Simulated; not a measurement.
## SrTiO3 (001), TiO2 faces on Al(100): work function and capacitance

Wanted: Δφ, ε and EOT of SrTiO3 (001), TiO2 faces on Al(100).

Method: plane-wave DFT, PBE-D3(BJ), built-in PAW, in the first sound run; inputs show where later runs differ.

**1. Set-up**

The cell holds 8 atoms: 8 Al. Cell: a = 3.905 Å, b = 3.905 Å, c = 24.255 Å, α = 90.0°, β = 90.0°, γ = 90.0°. Vacuum lies along c.

**2. The bare metal**

The metal alone, strained to the film's lattice, gives the work function from which the change is counted. The dipole correction removes the false field that a one-sided slab makes across the periodic vacuum, so each face gets a flat vacuum level of its own.

The input, input.yaml:

```yaml
crystal:
  lattice:
    - [3.905, 0.0, 0.0]
    - [0.0, 3.905, 0.0]
    - [0.0, 0.0, 24.2548006161]
  atoms:
    - { symbol: Al, position: [0.0, 0.5, 0.3710605642] }
    - { symbol: Al, position: [0.5, 0.0, 0.3710605642] }
    - { symbol: Al, position: [0.0, 0.0, 0.4570201881] }
    - { symbol: Al, position: [0.5, 0.5, 0.4570201881] }
    - { symbol: Al, position: [0.0, 0.5, 0.5429798119] }
    - { symbol: Al, position: [0.5, 0.0, 0.5429798119] }
    - { symbol: Al, position: [0.0, 0.0, 0.6289394358] }
    - { symbol: Al, position: [0.5, 0.5, 0.6289394358] }
kpoints:
  mp_grid: { grid: [10, 10, 1] }
hamiltonian:
  xc: pbe
  dispersion: d3bj
scf:
  occupations: { method: fermi_dirac, width: 0.1 }
  convergence: { dr2_threshold: 1.0e-09 }
efield:
  axis: 3
  dipole_correction: true
  ramp_position: 0.97
  ramp_width: 0.06
relax:
  f_tol: 0.01
  max_steps: 90
  constraints: [{ sites: [0, 1, 2, 3] }]
output:
  write_potential: true
  write_density: true
  volumetric_format: npy
```

The run is started by

```sh
> dft run input.yaml --threads 8 --pin off --max-ram 12288MiB --backend cpu --events-out ev --progress --plain --runs-dir out
```

Numbers of over 12 decimals in the logs are rounded to 6 here.

Log:

```text
Engine: dft, aarch64-unknown-linux-gnu
Pseudopotentials: kind: paw
Pseudopotential: Al, paw, valence charge 3, recommended cutoff 420 eV (normal), Al.paw
Functional definition: PBE
  parameter kappa = 0.804
  parameter beta = 0.066725
  exchange = pbe_x(kappa = kappa, mu = beta*pi^2/3)
  correlation = pbe_c(beta = beta)
Crystal: 8 atoms, lattice volume = 369.862 Å³
Basis set: ecut = 420 eV, 7297 PW (Γ), exchange–correlation on 54×54×360 points (8 copies of the dense FFT grid, shifted against one another)
Bands: 20, of which v1, the nominal top of the filled ones, is band 12 counted from 1 (11 counted from 0)
Symmetry: 16 space group operations
k-points: 21 of 100
Non-local potential: Al, projectors of the file, l = 0: 2, l = 1: 2, l = 2: 1
PAW form: soft (Blöchl's): semilocal exchange-correlation on the pseudo side does not see the compensation charge
PAW one-centre angular grid: Al, 110 points (default); XC on 64 Gauss nodes
Initial density: superposition of atomic densities (neutral atoms: chi_scale 0, normalization atom), corrected by the library's trained network
Initial wavefunctions: pseudopotential atomic-orbital guess
Functional: x = pbe(κ = 0.804, μ = 0.219515), c = pbe(β = 0.066725)
SCF iter   1: F=—  HF=-4300.269576 eV  |F-HF|=—  |Δ(HF+E_count)|=         —  Δρ=8.94e-4  dr2=1.86e-2  ethr=1.77e-3  p=0.000 e·Å  D=1.75e-16 V/Å  ΔV_dip=-0.00 eV  dr2_dipole=5.37e-7  V_vac-E_F(+/−)=4.19/4.19 eV  ⟨swp⟩=9.3  Hψ=3007  notcnv=0
efield: sawtooth ramp at fractional position 0.9700 (set: `efield.ramp_position`, or a place that a band, a saddle search or an elastic batch's reference lends), width 0.0600; the density the first Hamiltonian is built on has a dipole p = 0.000 e·Å; the dipole correction subtracts the counter field D = 1.75e-16 V/Å, which shifts the + side's vacuum level by -0.00 eV against the − side's; the planar-averaged density in the ramp window peaks in size at 3.2e-6 e/Å³
preconditioner: auto → LDOS  [metal: Δε(μ)=0.077 eV  Ē_g=6.281 eV  σ=0.100 eV  W_gap=0.19  n_scr=32 (ndim 8)  ℏωp=9.5 eV  f_vac=0.535  D(μ)=3.72/eV (n_scr^D=10)  β→1.0]
SCF iter   2: F=—  HF=-4300.269796 eV  |F-HF|=—  |Δ(HF+E_count)|=   2.20e-4  Δρ=2.55e-4  dr2=3.80e-4  ethr=7.74e-5  p=0.000 e·Å  D=2.29e-6 V/Å  ΔV_dip=-0.00 eV  dr2_dipole=4.32e-7  V_vac-E_F(+/−)=4.24/4.24 eV  ⟨swp⟩=2.6  Hψ=767  notcnv=0
SCF iter   3: F=—  HF=-4300.269952 eV  |F-HF|=—  |Δ(HF+E_count)|=   1.56e-4  Δρ=8.80e-5  dr2=1.34e-4  ethr=1.58e-6  p=-0.000 e·Å  D=-7.74e-6 V/Å  ΔV_dip=0.00 eV  dr2_dipole=6.87e-9  V_vac-E_F(+/−)=4.25/4.25 eV  ⟨swp⟩=2.2  Hψ=748  notcnv=0
SCF iter   4: F=—  HF=-4300.269944 eV  |F-HF|=—  |Δ(HF+E_count)|=   8.55e-6  Δρ=1.94e-5  dr2=2.35e-6  ethr=5.59e-7  p=0.000 e·Å  D=1.99e-6 V/Å  ΔV_dip=-0.00 eV  dr2_dipole=2.74e-10  V_vac-E_F(+/−)=4.24/4.24 eV  ⟨swp⟩=2.5  Hψ=655  notcnv=0
SCF iter   5: F=—  HF=-4300.270006 eV  |F-HF|=—  |Δ(HF+E_count)|=   6.21e-5  Δρ=3.88e-6  dr2=1.04e-7  ethr=9.78e-9  p=0.000 e·Å  D=2.02e-7 V/Å  ΔV_dip=-0.00 eV  dr2_dipole=5.22e-14  V_vac-E_F(+/−)=4.24/4.24 eV  ⟨swp⟩=2.7  Hψ=829  notcnv=0
SCF iter   6: F=—  HF=-4300.270006 eV  |F-HF|=—  |Δ(HF+E_count)|=   1.75e-7  Δρ=5.69e-7  dr2=3.55e-9  ethr=4.35e-10  p=0.000 e·Å  D=5.38e-8 V/Å  ΔV_dip=-0.00 eV  dr2_dipole=7.26e-15  V_vac-E_F(+/−)=4.24/4.24 eV  ⟨swp⟩=2.6  Hψ=743  notcnv=0
SCF iter   7: F=-4300.270006 eV  HF=-4300.270006 eV  |F-HF|=8.09e-11  |Δ(HF+E_count)|=   4.73e-9  Δρ=7.42e-8  dr2=5.43e-11  ethr=4.17e-12  p=0.000 e·Å  D=3.04e-8 V/Å  ΔV_dip=-0.00 eV  dr2_dipole=4.77e-13  V_vac-E_F(+/−)=4.24/4.24 eV  ⟨swp⟩=8.9  Hψ=2528  notcnv=0
SCF 1 converged in 7 iterations: F = -4300.270006 eV  dr2 = 5.43e-11
  greatest PAW one-centre occupation: 0.476 electrons in one spin orbital (limit 2), on the Al atom at site 7 (counted from 0), in its partial waves of l = 0
relax step   1: F+E_penalty+E_count = -4300.27000605 eV  Δ(F+E_penalty+E_count) = +0.000e0 eV  max|allowed force component| = 4.159e-2 eV/Å  Δτ_max = 0.0000 Å  (7 SCF iters, accepted)
Initial density: handed on by an earlier stage of this run
Initial wavefunctions: those handed on with the density
iter 1 solved again at ethr=5.35e-5 eV; its pass at ethr=3.10e-3 eV (dr2=1.28e-2 eV) is discarded
SCF iter   1: F=—  HF=-4300.272378 eV  |F-HF|=—  |Δ(HF+E_count)|=         —  Δρ=5.60e-4  dr2=1.29e-2  ethr=5.35e-5  p=0.000 e·Å  D=2.47e-8 V/Å  ΔV_dip=-0.00 eV  dr2_dipole=1.08e-3  V_vac-E_F(+/−)=4.25/4.25 eV  ⟨swp⟩=2.3  Hψ=1682  notcnv=0
efield: sawtooth ramp at fractional position 0.9700 (set: `efield.ramp_position`, or a place that a band, a saddle search or an elastic batch's reference lends), width 0.0600; the density the first Hamiltonian is built on has a dipole p = 0.000 e·Å; the dipole correction subtracts the counter field D = 2.47e-8 V/Å, which shifts the + side's vacuum level by -0.00 eV against the − side's; the planar-averaged density in the ramp window peaks in size at 1.8e-7 e/Å³
preconditioner: auto → LDOS  [metal: Δε(μ)=0.132 eV  Ē_g=6.291 eV  σ=0.100 eV  W_gap=0.32  n_scr=32 (ndim 8)  ℏωp=9.5 eV  f_vac=0.538  D(μ)=3.63/eV (n_scr^D=10)  β→1.0]
SCF iter   2: F=—  HF=-4300.271098 eV  |F-HF|=—  |Δ(HF+E_count)|=   1.28e-3  Δρ=1.47e-4  dr2=4.32e-4  ethr=5.35e-5  p=0.000 e·Å  D=7.66e-5 V/Å  ΔV_dip=-0.00 eV  dr2_dipole=1.11e-4  V_vac-E_F(+/−)=4.24/4.24 eV  ⟨swp⟩=1.1  Hψ=429  notcnv=0
SCF iter   3: F=—  HF=-4300.271168 eV  |F-HF|=—  |Δ(HF+E_count)|=   7.03e-5  Δρ=3.96e-5  dr2=2.07e-5  ethr=1.80e-6  p=-0.000 e·Å  D=-6.85e-5 V/Å  ΔV_dip=0.00 eV  dr2_dipole=1.32e-6  V_vac-E_F(+/−)=4.25/4.25 eV  ⟨swp⟩=2.4  Hψ=620  notcnv=0
SCF iter   4: F=—  HF=-4300.271170 eV  |F-HF|=—  |Δ(HF+E_count)|=   2.15e-6  Δρ=1.09e-5  dr2=2.14e-6  ethr=8.62e-8  p=-0.000 e·Å  D=-5.32e-5 V/Å  ΔV_dip=0.00 eV  dr2_dipole=1.19e-8  V_vac-E_F(+/−)=4.25/4.25 eV  ⟨swp⟩=2.3  Hψ=669  notcnv=0
SCF iter   5: F=—  HF=-4300.271218 eV  |F-HF|=—  |Δ(HF+E_count)|=   4.75e-5  Δρ=3.21e-6  dr2=1.50e-7  ethr=8.90e-9  p=-0.000 e·Å  D=-9.40e-5 V/Å  ΔV_dip=0.00 eV  dr2_dipole=4.61e-10  V_vac-E_F(+/−)=4.25/4.25 eV  ⟨swp⟩=2.3  Hψ=664  notcnv=0
SCF iter   6: F=—  HF=-4300.271218 eV  |F-HF|=—  |Δ(HF+E_count)|=   1.14e-7  Δρ=8.50e-7  dr2=1.23e-8  ethr=6.26e-10  p=-0.000 e·Å  D=-9.81e-5 V/Å  ΔV_dip=0.00 eV  dr2_dipole=2.11e-10  V_vac-E_F(+/−)=4.25/4.25 eV  ⟨swp⟩=2.2  Hψ=660  notcnv=0
SCF iter   7: F=-4300.271218 eV  HF=-4300.271218 eV  |F-HF|=1.22e-9  |Δ(HF+E_count)|=   1.18e-8  Δρ=1.40e-7  dr2=1.75e-10  ethr=4.17e-12  p=-0.000 e·Å  D=-9.87e-5 V/Å  ΔV_dip=0.00 eV  dr2_dipole=1.16e-11  V_vac-E_F(+/−)=4.25/4.25 eV  ⟨swp⟩=7.1  Hψ=2725  notcnv=0
SCF 2 converged in 7 iterations: F = -4300.271218 eV  dr2 = 1.75e-10
  greatest PAW one-centre occupation: 0.476 electrons in one spin orbital (limit 2), on the Al atom at site 1 (counted from 0), in its partial waves of l = 0
relax step   2: F+E_penalty+E_count = -4300.27121776 eV  Δ(F+E_penalty+E_count) = -1.212e-3 eV  max|allowed force component| = 8.130e-3 eV/Å  Δτ_max = 0.0305 Å  (7 SCF iters, accepted)
NSCF: frozen V_eff on 21 k-points
the band table was solved once a step of the walk had ended and its energy, with any forces and stress, was formed, with the checks that follow a solve (3020 applications of the Hamiltonian). They found nothing against the state; the energy, forces and stress were not computed again (output.eigenvalues in the input reference)
SCF converged after 7 iterations
Free energy (F): -4300.271218 eV
Harris-Foulkes:  -4300.271218 eV  (|F-HF|=1.22e-9)
Internal energy: -4300.151255 eV  (E = F + TS)
E sigma→0 (E₀):  -4300.211237 eV
Entropy (-TS):   -0.119962 eV (-14.995 meV/atom)
Fermi energy:    0.108144 eV
Dipole field:    D = -0.000102 V/Å  (p = -0.000209 e·Å, saw-weighted, corrected)
Work function:   Φ+ = 4.2497 eV   Φ− = 4.2473 eV
Levels:          The Fermi level and band energies are counted from a zero that moves with the ramp; work functions are not
--- Per-component energies (eV) ---
  E_band       = -97.014978
  E_kinetic    = 177.802013
  E_local      = -5901.277013  (includes V_loc(G=0)·N_el)
  E_nonlocal   = 84.828856
  E_hartree    = 2899.239458
  E_xc         = -314.647528
  E_vxc        = -227.194448  (∫ρ·V_xc dr)
  E_paw        = -3739.066575  (= ΣΔE_a)
  E_vpaw       = -29.653882  (= ΣTr[D̂ρ^β])
  E_aug_tail   = -0.000017  (compensation charges beyond the density's cutoff)
  E_efield     = 0.000000  (sawtooth field / dipole correction)
  E_vefield    = -0.000034  (∫n·V_field dr)
  E_ewald      = 2495.004200
  E_disp       = -2.034648  (pairwise vdW)
  E_smearing   = -0.119962  (= −TS)
  E_closure    = 0.000000  (closes the sum)
  Σ components = -4300.271218   (vs F -4300.271218, Δ=0.00e0)
--- Forces (eV/Å), atoms counted from 1 ---
  atom   1  Al     0.00000000     0.00000000     0.01244355
  atom   2  Al     0.00000000     0.00000000     0.01244355
  atom   3  Al    -0.00000000     0.00000000    -0.02457129
  atom   4  Al    -0.00000000     0.00000000    -0.02457129
  atom   5  Al     0.00000000    -0.00000000     0.00812998
  atom   6  Al     0.00000000    -0.00000000     0.00812998
  atom   7  Al    -0.00000000     0.00000000     0.00399944
  atom   8  Al    -0.00000000     0.00000000     0.00399944
  max |Σ_I F_I| component: 3.34e-6 eV/Å
--- Band table (eV; the first three rows and the last of 21) ---
  k-point 0: bands = [... 8 lower, -0.9040, -0.6172, -0.6115, 0.7850, 0.7913, 0.9805, 0.9805, 1.0871, ... 4 higher]
  k-point 1: bands = [... 8 lower, -0.8162, -0.4928, -0.0834, 0.6028, 1.0261, 1.0681, 1.1761, 1.9636, ... 4 higher]
  k-point 2: bands = [... 8 lower, -1.5163, -0.5525, -0.2407, 1.1592, 1.2613, 1.3311, 1.4385, 2.7211, ... 4 higher]
  k-point 20: bands = [... 8 lower, -2.7625, -2.7625, -2.7605, -2.7605, -0.0164, -0.0164, -0.0147, -0.0147, ... 4 higher]
--- Relaxed structure (2 steps of the walk, 2 accepted, 0 SCFs on fresh bases) ---
  F+E_penalty+E_count = -4300.27121776 eV   max|allowed force component| = 8.130e-3 eV/Å
  atoms:
    - { symbol: Al, position: [0.0, 0.500000, 0.3710605642] }
    - { symbol: Al, position: [0.500000, 0.0, 0.3710605642] }
    - { symbol: Al, position: [0.0, 0.0, 0.4570201881] }
    - { symbol: Al, position: [0.500000, 0.500000, 0.4570201881] }
    - { symbol: Al, position: [0, 0.500000, 0.541972] }
    - { symbol: Al, position: [0.500000, 0, 0.541972] }
    - { symbol: Al, position: [0, 0, 0.627683] }
    - { symbol: Al, position: [0.500000, 0.500000, 0.627683] }
```

Run time: 4.8 s. Hardware: 8 threads of Arm Neoverse V1, shared host; peak memory 0.75 GiB.

Step by step:

| step | energy less that of the first step (eV) | largest force component (eV/Å) |
| --- | --- | --- |
| 1 | 0.0000 | 0.0416 |
| 2 | -0.0012 | 0.0081 |

The run keeps the 16 symmetry operations that it works with, so distortions that break them were not tested.

The atoms that moved most (Å):

| atom | dx | dy | dz | length |
| --- | --- | --- | --- | --- |
| Al7 | 0.000 | 0.000 | -0.030 | 0.030 |
| Al8 | 0.000 | 0.000 | -0.030 | 0.030 |
| Al5 | 0.000 | 0.000 | -0.024 | 0.024 |
| Al6 | 0.000 | 0.000 | -0.024 | 0.024 |

This step gave:

```
energy at zero smearing   : -4300.2112 eV
work function, upper face : 4.250 eV
dipole along the normal   : -2.09e-4 e·Å
```

Running mean over 2.085 and then 3.905 Å of the planar mean; the ramp of the sawtooth is left out. The electron's electrostatic potential energy less the Fermi level by z:

| z (Å) | electron's electrostatic potential energy less the Fermi level (eV) |
| --- | --- |
| 3.0 | 4.25 |
| 3.5 | 4.25 |
| 4.0 | 4.24 |
| 4.5 | 4.23 |
| 5.0 | 4.17 |
| 5.5 | 3.99 |
| 6.0 | 3.53 |
| 6.5 | 2.76 |
| 7.0 | 1.73 |
| 7.5 | 0.598 |
| 8.0 | -0.553 |
| 8.5 | -1.70 |
| 9.0 | -2.79 |
| 9.5 | -3.74 |
| 10.0 | -4.40 |
| 10.5 | -4.76 |
| 11.0 | -4.87 |
| 11.5 | -4.90 |
| 12.0 | -4.91 |
| 12.5 | -4.91 |
| 13.0 | -4.90 |
| 13.5 | -4.84 |
| 14.0 | -4.61 |
| 14.5 | -4.09 |
| 15.0 | -3.26 |
| 15.5 | -2.21 |
| 16.0 | -1.07 |
| 16.5 | 0.0795 |
| 17.0 | 1.23 |
| 17.5 | 2.32 |
| 18.0 | 3.22 |
| 18.5 | 3.82 |
| 19.0 | 4.12 |
| 19.5 | 4.21 |
| 20.0 | 4.24 |
| 20.5 | 4.25 |
| 21.0 | 4.25 |

The relaxation took 2 steps and lowered the energy by 0.0012 eV; the largest force on the free atoms ends at 0.0081 eV/Å.

The work function of the upper face is 4.25 eV.

[end of part 1 of 5]

[Logs are printed without paths, hosts, clocks, repeated set-up lines and the standing remarks that a program may print on its own settings, such as how far it seeks lower states.]

[Hosts, paths, dates, database ids (printed as entryN), source tags and the programs' standing remarks are cut or masked in the printed files.]

[Maps of the electrostatic potential energy from the program leave out the sawtooth potential of an applied field or a dipole correction, so their vacuum need not be flat; planar profiles and work functions include it.]
